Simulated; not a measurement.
# Relaxing random alloy of the zinc-blende GaP-GaAs line, x = 0.5 (64 atoms), part 3 of 3

Aim: bring random alloy of the zinc-blende GaP-GaAs line, x = 0.5 (64 atoms) to a nearby minimum of the energy and see what moves.

Kohn-Sham DFT, PBE, PAW (set soft_2), plane waves.

The cell: 32 Ga, 16 As and 16 P. The host structure and its lattice constant were typed by rule, without a check against the phase diagram. Only the Γ point is sampled in the main run, in a cell whose shortest periodic width is 11 Å.

So far. Step 3 (Cell and atoms relaxed): The relaxation changed the energy by -16.6 meV/atom, and atoms moved by 0.065 Å r.m.s., 0.11 Å at most. Step 6 (K-mesh 2×2×2): Forces differ from those of the single point at the relaxed geometry by 12 meV/Å r.m.s.; the energy by -84 meV/atom, the pressure by -0.23 GPa and the gap by +0.014 eV. It took 3.4 min and 8 cycles; the reference's time can't be set against it, since the two runs asked for unlike analyses.

**7. Functional HSE06**

HSE06 mixes in a quarter of exact exchange at short range, which counters self-interaction, at a higher cost.

This step: Kohn-Sham DFT, HSE06, PAW (set soft_2), plane waves.

File input.yaml:

```yaml
crystal:
  lattice:
    - [11.25897, -0.0001, -2.0e-05]
    - [-0.0001, 11.25894, 2.0e-05]
    - [-2.0e-05, 2.0e-05, 11.25593]
  atoms:
    [... the 64 atom lines of step 5 ...]
kpoints:
  mp_grid: { grid: [1, 1, 1] }
hamiltonian:
  xc: hse06
scf:
  occupations: { method: fermi_dirac, width: 0.025 }
output:
  forces: true
  stress: true
  populations: true
  dos:
    method: { smearing: { sigma: 0.08 } }
    de: 0.05
    projected: { site_lists: { As: [As], Ga: [Ga], P: [P] } }
  eigenvalues: true
```

Launch:

```console
dft run input.yaml --threads 4 --pin off --max-ram 8192MiB --backend cpu --events-out ev --progress --plain --runs-dir out
```

Numbers of over 12 decimals in the logs are rounded to 6 here.

What it wrote:

```text
Warning: output.stress: scf.convergence.dr2_threshold = 1e-7 eV (the SCF's general default) is looser than the 1.6e-9 eV advised for a printed stress (1e-10 eV for each atom of the cell: 64, of which 16 are counted). What an SCF threshold leaves in a stress goes as its square root, and in the free energy as the threshold itself, and one threshold admits the most on a small cell: [...]
Warning: output.stress: scf.exx.energy_threshold = 1e-6 eV is looser than the 1.6e-7 eV advised for a stress under a hybrid functional (1e-8 eV for each atom of the cell: 64, of which 16 are counted). Every SCF of the exchange loop can meet its threshold on dr2 while the loop round them stops early: [...]
exact exchange: scf.exx.singularity resolves to wigner_seitz, which cuts the screened interaction at the faces of the exchange supercell's Wigner-Seitz cell, so that each pair interacts once, at the shortest of its separations (the periodic images that this leaves out come, [...]
[...]
Crystal: 64 atoms, lattice volume = 1426.847 Å³
Basis set: ecut = 420 eV, 27825 PW (Γ), exchange–correlation on 160×160×160 points (8 copies of the dense FFT grid, shifted against one another)
Bands: 442, of which v1, the nominal top of the filled ones, is band 368 counted from 1 (367 counted from 0)
Symmetry: 1 space group operations
[...]
k-points: 1
[...]
SCF iter   1: F=—  HF=-210864.731719 eV  |F-HF|=—  |Δ(HF+E_count)|=         —  Δρ=1.72e-3  dr2=2.48e-2  ethr=1.77e-3  ⟨swp⟩=16.0  Hψ=1763  notcnv=0
[...]
SCF iter   5: F=—  HF=-210864.744899 eV  |F-HF|=—  |Δ(HF+E_count)|=   1.52e-5  Δρ=7.46e-5  dr2=1.23e-4  ethr=1.41e-8  ⟨swp⟩=5.0  Hψ=1859  notcnv=0  defer=16
eigensolver tolerance schedule calibrated: the retry pair's looser diagonalisation under-reported the residual by θ = 0.16 (0.16/decade); ethr = c·dr2/N_el runs at the constant in force after the calibration composes with the one it found (an armed cap, an earlier calibration), c = 4.1e-2
SCF iter   6: F=-210864.744905 eV  HF=-210864.744906 eV  |F-HF|=1.28e-6  |Δ(HF+E_count)|=   7.03e-6  Δρ=1.77e-5  dr2=6.82e-6  ethr=6.89e-9  ⟨swp⟩=4.0  Hψ=972  notcnv=0  defer=16
SCF 1 stopped early in 6 iterations: F = -210864.744905 eV  dr2 = 6.82e-6
[...]
Exchange kernel: α = 0.2500, screened, ω = 0.2079 Å⁻¹, Wigner–Seitz truncation, v(0) = 957.1373 eV·Å³, q-mesh 1×1×1, nearest image of the exchange supercell L = 11.26 Å, pair-density grid 50×50×50, without the augmentation charges, whose exchange is taken in its separable form (sized by the pseudopotential files, [...]
Frozen-core exchange: fock
SCF iter   1: F=—  HF=-210910.269602 eV  |F-HF|=—  |Δ(HF+E_count)|=         —  Δρ=1.26e-2  dr2=9.03e-1  ethr=9.26e-9  ⟨swp⟩=20.0  Hψ=3109  notcnv=2
[...]
SCF iter   7: F=—  HF=-210910.005168 eV  |F-HF|=—  |Δ(HF+E_count)|=   7.62e-3  Δρ=2.46e-4  dr2=8.39e-4  ethr=9.26e-9  ⟨swp⟩=5.0  Hψ=1646  notcnv=0
SCF iter   8: F=-210910.004813 eV  HF=-210910.004831 eV  |F-HF|=1.84e-5  |Δ(HF+E_count)|=   3.37e-4  Δρ=3.42e-5  dr2=3.41e-5  ethr=9.26e-9  ⟨swp⟩=4.0  Hψ=1403  notcnv=0
SCF 2 stopped early in 8 iterations: F = -210910.004813 eV  dr2 = 3.41e-5
  Residual-converged pass: ⟨swp⟩=4.0  Hψ=1019  notcnv=0  max |occ|·‖R‖ = 6.3e-6 eV (tolerance 6.7e-6 eV)  dr2=3.41e-5  dr2_onsite=3.65e-6  max |Δocc| = 2.2e-20
hybrid outer 1: dexx = +3.208e-1 eV, tail = 1.13e-3 eV
[...]
Frozen-core exchange: fock
SCF iter   1: F=—  HF=-210910.001619 eV  |F-HF|=—  |Δ(HF+E_count)|=         —  Δρ=5.86e-5  dr2=6.99e-5  ethr=7.69e-7  ⟨swp⟩=13.0  Hψ=1157  notcnv=0
[...]
SCF iter   7: F=—  HF=-210910.001655 eV  |F-HF|=—  |Δ(HF+E_count)|=   8.98e-8  Δρ=7.94e-7  dr2=2.24e-8  ethr=2.12e-11  ⟨swp⟩=5.0  Hψ=988  notcnv=0  defer=16
SCF iter   8: F=-210910.001655 eV  HF=-210910.001655 eV  |F-HF|=8.73e-10  |Δ(HF+E_count)|=   2.56e-9  Δρ=3.20e-7  dr2=6.85e-9  ethr=3.11e-12 (applied; sched 1.00e-12)  ⟨swp⟩=6.0  Hψ=862  notcnv=0
SCF 3 converged in 8 iterations: F = -210910.001655 eV  dr2 = 6.85e-9
[...]
hybrid outer 2: dexx = +3.567e-5 eV, tail = 5.83e-7 eV, Δε = 3.13e-3 eV (about 8.86e-5 eV left of the loop's levels), ΔF = 7.31e-3 eV/Å (tail 9.50e-4)
[...]
Frozen-core exchange: fock
SCF iter   1: F=—  HF=-210910.001651 eV  |F-HF|=—  |Δ(HF+E_count)|=         —  Δρ=1.66e-6  dr2=4.70e-8  ethr=3.96e-10  ⟨swp⟩=20.0  Hψ=1439  notcnv=14
[...]
SCF iter   2: F=-210910.001651 eV  HF=-210910.001651 eV  |F-HF|=4.89e-9  |Δ(HF+E_count)|=   3.70e-9  Δρ=5.67e-7  dr2=1.12e-8  ethr=8.62e-12 (applied; sched 1.98e-12)  ⟨swp⟩=4.0  Hψ=1232  notcnv=0
SCF 4 converged in 2 iterations: F = -210910.001651 eV  dr2 = 1.12e-8
[...]
hybrid SCF converged: 3 outer / 18 inner (+6 warm-up), last move |dexx| = 1.97e-8 eV, tail = 2.37e-8 eV
Stability not checked: this state was not tested for a lower state beside it, because the functional holds exact exchange (a hybrid, or Hartree-Fock), whose exchange loop this test does not read (fock_operator; see scf.lower_state_search)
Free energy (F): -210910.001651 eV
Frozen-core exchange: fock
[...]
Internal energy: -210910.001651 eV  (E = F + TS)
E sigma→0 (E₀):  -210910.001651 eV
Fermi energy:    7.656640 eV
[...]
Σ components = -210910.001651   (vs F -210910.001651, Δ=0.00e0)
--- Forces (eV/Å), atoms counted from 1 ---
  atom   1  Ga    -0.00078191    -0.00382273     0.00197099
  atom   2  As    -0.01037103    -0.00053158     0.00408103
  atom   3  Ga    -0.02379690    -0.02087781    -0.02375516
  atom   4  P     -0.00173232    -0.00634152    -0.00977827
[...]
atom  64  As    -0.00020778    -0.00344170    -0.01416596
  max |Σ_I F_I| component: 4.18e-5 eV/Å
--- Stress (GPa, compression-positive) ---
       -1.998052       0.001736      -0.000046
        0.001736      -1.994235       0.000669
       -0.000046       0.000669      -1.993513
  P = ⅓ Tr σ = -1.9953 GPa (-19.953 kbar)
--- Band table (eV) ---
[...]
--- Löwdin populations: 64 sites ---
  site symbol       q [e]
     0     Ga     12.8814
     1     As     15.0869
     2     Ga     12.8851
[...]
63     As     15.0845
  spilling = 0.001929 (of n_electrons = 736.000000)
```

Run time: 5.2 min. Hardware: 4 threads of Intel Xeon Platinum 8488C (Sapphire Rapids), shared host; peak memory 4.7 GiB.

The program notes that the exchange threshold is loose for the stress and the SCF threshold is loose for the stress.

Geometry and reference: those of the single point at the relaxed geometry.

Forces differ from those of the single point at the relaxed geometry by 16 meV/Å r.m.s.; the pressure by -2.0 GPa and the gap by +0.95 eV. It took 5.2 min and 24 cycles; the reference's time can't be set against it, since the two runs asked for unlike analyses.

Numbers from this run:

* free energy: -210910.0017 eV
* free energy per atom: -3295.4688 eV/atom
* SCF cycles: 24
* pressure: -1.995 GPa
* r.m.s. force component: 0.0156 eV/Å
* longest force: 0.04519 eV/Å
* Fermi energy: 7.657 eV
* gap (highest filled to lowest empty level): 1.737 eV
* spilling of the projection: 0.001929

Löwdin charges by element (they lack the spilled electrons, 0.022 e an atom on average):

```csv
element,coordination,atoms,mean charge (e),spread,least,most
As,all,16,-0.0858,0.0015,-0.0888,-0.0838
Ga,all,32,0.123,0.0045,0.113,0.132
P,all,16,-0.0711,0.002,-0.0744,-0.0661
```

Density of states as counts of states in windows of 1 eV (from the Fermi level), total and the larger projections:

```csv
from (eV),to (eV),total,Ga p,P p,As p,Ga s
-10,-9,0.0,0.0,0.0,0.0,0.0
-9,-8,6.6,0.1,1.9,1.2,3.3
-8,-7,19.4,1.5,4.5,4.3,8.8
-7,-6,24.0,2.5,5.6,4.9,8.1
-6,-5,6.3,0.3,1.9,1.1,1.8
-5,-4,53.7,17.4,16.9,14.6,2.8
-4,-3,12.0,4.0,3.9,4.0,0.0
-3,-2,52.8,14.2,20.3,17.7,0.0
-2,-1,11.4,2.9,1.8,6.6,0.0
-1,0,5.8,0.7,2.1,2.9,0.0
0,1,2.4,0.1,0.0,0.0,1.3
1,2,29.9,10.2,2.6,2.5,7.4
2,3,25.6,9.1,3.0,3.0,5.7
3,4,18.0,7.7,1.8,1.7,1.8
4,5,40.0,14.8,6.8,6.3,4.6
```

Between -26 and -10 eV lie 384 more states.

The stored curve holds about 576 of the 736 electrons; the rest, give or take the few that broadening carries across the Fermi level, lie in deeper levels below its range.

The levels nearest the highest filled one (over half full), pooled over k-points and spins:

```csv
level less the highest filled one (eV),occupation
-1.04,2
-1.00,2
-0.996,2
-0.0207,2
-0.0089,2
0,2
1.74,0
1.97,0
1.97,0
1.97,0
1.98,0
2.16,0
```

**8. Functional r2SCAN (500 eV)**

The meta-GGA r2SCAN uses the kinetic energy density as well as the density and its gradient. Besides, the cutoff goes from 420 to 500 eV.

This step: Kohn-Sham DFT, r2SCAN, PAW (set soft_2), plane waves.

Edit input.yaml of step 7 so:

```diff
@@ -10,3 +10,3 @@
 hamiltonian:
-  xc: hse06
+  xc: r2scan
 scf:
```

What it wrote:

```text
[...]
Crystal: 64 atoms, lattice volume = 1426.847 Å³
Basis set: ecut = 500 eV, 36257 PW (Γ), exchange–correlation on 360×360×360 points (64 copies of the dense FFT grid, shifted against one another)
Bands: 442, of which v1, the nominal top of the filled ones, is band 368 counted from 1 (367 counted from 0)
Symmetry: 1 space group operations
[...]
k-points: 1
[...]
SCF iter   1: F=—  HF=-211293.600698 eV  |F-HF|=—  |Δ(HF+E_count)|=         —  Δρ=9.33e-3  dr2=5.63e-1  dr2_τ=1.82e-1  ethr=1.77e-3  ⟨swp⟩=7.0  Hψ=1777  notcnv=0  defer=6
[...]
SCF iter   8: F=—  HF=-211293.928616 eV  |F-HF|=—  |Δ(HF+E_count)|=   4.17e-7  Δρ=4.90e-6  dr2=4.53e-7  dr2_τ=5.44e-9  ethr=4.81e-10  ⟨swp⟩=2.0  Hψ=667  notcnv=0  defer=63
SCF iter   9: F=-211293.928616 eV  HF=-211293.928616 eV  |F-HF|=3.74e-8  |Δ(HF+E_count)|=   5.11e-8  Δρ=1.84e-6  dr2=6.01e-8  dr2_τ=1.09e-9  ethr=1.36e-11  ⟨swp⟩=14.0  Hψ=2780  notcnv=0
SCF 1 converged in 9 iterations: F = -211293.928616 eV  dr2 = 6.01e-8
[...]
SCF converged after 9 iterations
Free energy (F): -211293.928616 eV
[...]
Internal energy: -211293.928616 eV  (E = F + TS)
E sigma→0 (E₀):  -211293.928616 eV
Fermi energy:    7.645836 eV
[...]
Σ components = -211293.928616   (vs F -211293.928616, Δ=0.00e0)
--- Forces (eV/Å), atoms counted from 1 ---
  atom   1  Ga    -0.00029865    -0.00595696     0.00250243
  atom   2  As    -0.01296221    -0.00056682     0.00488836
  atom   3  Ga    -0.02526887    -0.02016543    -0.02556246
  atom   4  P     -0.00138614    -0.00957005    -0.01305177
[...]
atom  64  As     0.00079089    -0.00448694    -0.01705102
  max |Σ_I F_I| component: 5.26e-6 eV/Å
--- Stress (GPa, compression-positive) ---
       -2.568859       0.001803       0.000017
        0.001803      -2.565841       0.000681
        0.000017       0.000681      -2.565827
  P = ⅓ Tr σ = -2.5668 GPa (-25.668 kbar)
--- Band table (eV) ---
[...]
--- Löwdin populations: 64 sites ---
  site symbol       q [e]
     0     Ga     12.8833
     1     As     15.0832
     2     Ga     12.8915
[...]
63     As     15.0809
  spilling = 0.002007 (of n_electrons = 736.000000)
```

The job ended after 49 s (4 threads; peak memory 4.5 GiB).

Geometry and reference: those of the single point at the relaxed geometry.

Forces differ from those of the single point at the relaxed geometry by 17 meV/Å r.m.s.; the pressure by -2.6 GPa and the gap by +0.50 eV. It took 49 s and 9 cycles; the reference's time can't be set against it, since the two runs asked for unlike analyses.

**9. Functional PBEsol**

PBEsol restores the gradient expansion of exchange for slowly varying densities and usually gives shorter bonds in solids than PBE.

This step: Kohn-Sham DFT, PBEsol, PAW (set soft_2), plane waves.

Edit input.yaml of step 8 so:

```diff
@@ -10,3 +10,3 @@
 hamiltonian:
-  xc: r2scan
+  xc: pbesol
 scf:
```

What it wrote:

```text
[...]
Crystal: 64 atoms, lattice volume = 1426.847 Å³
Basis set: ecut = 420 eV, 27825 PW (Γ), exchange–correlation on 160×160×160 points (8 copies of the dense FFT grid, shifted against one another)
Bands: 442, of which v1, the nominal top of the filled ones, is band 368 counted from 1 (367 counted from 0)
Symmetry: 1 space group operations
[...]
k-points: 1
[...]
SCF iter   1: F=—  HF=-208647.941266 eV  |F-HF|=—  |Δ(HF+E_count)|=         —  Δρ=1.65e-3  dr2=7.20e-2  ethr=1.77e-3  ⟨swp⟩=7.0  Hψ=1789  notcnv=0  defer=17
[...]
SCF iter   7: F=—  HF=-208647.859786 eV  |F-HF|=—  |Δ(HF+E_count)|=   5.31e-6  Δρ=5.72e-6  dr2=5.08e-7  ethr=3.81e-10  ⟨swp⟩=3.0  Hψ=737  notcnv=0  defer=63
SCF iter   8: F=-208647.859786 eV  HF=-208647.859786 eV  |F-HF|=3.41e-8  |Δ(HF+E_count)|=   2.17e-7  Δρ=1.47e-6  dr2=3.32e-8  ethr=1.36e-11  ⟨swp⟩=15.0  Hψ=2942  notcnv=0
SCF 1 converged in 8 iterations: F = -208647.859786 eV  dr2 = 3.32e-8
[...]
SCF converged after 8 iterations
Free energy (F): -208647.859786 eV
[...]
Internal energy: -208647.859784 eV  (E = F + TS)
E sigma→0 (E₀):  -208647.859785 eV
Entropy (-TS):   -0.000002 eV (-0.000 meV/atom)
Fermi energy:    7.475558 eV
[...]
Σ components = -208647.859786   (vs F -208647.859786, Δ=0.00e0)
--- Forces (eV/Å), atoms counted from 1 ---
  atom   1  Ga     0.00075169    -0.00505578     0.00165948
  atom   2  As    -0.00485821     0.00186084     0.00351414
  atom   3  Ga    -0.01331603    -0.00853643    -0.01353842
  atom   4  P      0.00130343    -0.00226333    -0.00608878
[...]
atom  64  As     0.00114982    -0.00400881    -0.01214052
  max |Σ_I F_I| component: 2.29e-6 eV/Å
--- Stress (GPa, compression-positive) ---
       -2.856942       0.001566       0.000113
        0.001566      -2.853883       0.000622
        0.000113       0.000622      -2.854654
  P = ⅓ Tr σ = -2.8552 GPa (-28.552 kbar)
--- Band table (eV) ---
[...]
--- Löwdin populations: 64 sites ---
  site symbol       q [e]
     0     Ga     12.9345
     1     As     15.0346
     2     Ga     12.9420
[...]
63     As     15.0328
  spilling = 0.001799 (of n_electrons = 736.000000)
```

The job ended after 17 s (4 threads; peak memory 2.1 GiB; 62 s of CPU time).

Geometry and reference: those of the single point at the relaxed geometry.

Forces differ from those of the single point at the relaxed geometry by 8.8 meV/Å r.m.s.; the pressure by -2.9 GPa and the gap by -0.075 eV.

**10. All settings compared**

Each row is set against the single point at the relaxed geometry (Kohn-Sham DFT, PBE, PAW (set soft_2), plane waves; r.m.s. force component 0.00151 eV/Å). Energies are set beside the reference only for runs with its functional, potentials and electron count. Times are for 4 threads of Intel Xeon Platinum 8488C (Sapphire Rapids), shared host. The reference's time includes grids, which some other runs skip.

```csv
run,"Δ force, r.m.s. (meV/Å)",Δ energy (meV/atom),Δ pressure (GPa),Δ gap (eV),cycles,time,host memory (GiB)
reference,-,-,-,-,9,28 s,2.2
k-mesh 2×2×2,11.8,-84.3,-0.233,0.0142,8,3.4 min,5.8
functional HSE06,15.6,-,-2.00,0.953,24,5.2 min,4.7
functional r2SCAN (500 eV),17.1,-,-2.57,0.495,9,49 s,4.5
functional PBEsol,8.76,-,-2.86,-0.0755,8,17 s,2.1
```

**11. Summary of results**

| Property | Result |
| --- | --- |
| energy change in the relaxation | -16.61 meV/atom |
| r.m.s. displacement | 0.065 Å |
| largest displacement | 0.113 Å |
| free energy per atom | -3294.7616 eV/atom |
| density | 4.568 g/cm³ |
| pressure | 0.004408 GPa |
| r.m.s. force component | 0.00151 eV/Å |
| gap (highest filled to lowest empty level) | 0.7845 eV |
| wall time of the 7 DFT runs | 12 min |

**Reading.** Relaxation lowers the energy by 16.6 meV/atom and moves atoms by 0.065 Å r.m.s.; the r.m.s. force component goes from 0.34 to 0.0015 eV/Å. Displacements are taken in the final cell, so they leave out its strain. By the final cutoffs no bond was broken or made. The cell shrank by 0.1 % in volume. From the first step to the last the energy fell by 1.063 eV, across changes of basis, and the largest move was 0.11 Å (Ga23). The Ga-P bonds go from 2.439 Å (spread 0.025) to 2.404 Å (spread 0.009). Counting bonds as in the table, all As atoms have 4, all Ga atoms have 4 and all P atoms have 4 bonded neighbours. The highest filled and lowest empty levels differ by 0.784 eV (at Γ alone); a semilocal functional tends to put such gaps too low.

Among the changes of functional, dispersion, potentials or spin set against this reference, functional r2SCAN (500 eV) moves the forces most, by 17 meV/Å r.m.s. The gap changes by +0.95 eV with HSE06.

[Logs are printed without paths, hosts, clocks, repeated set-up lines and the standing remarks that a program may print on its own settings, such as how far it seeks lower states.]

[Hosts, paths, dates, database ids (printed as entryN), source tags and the programs' standing remarks are cut or masked in the printed files.]
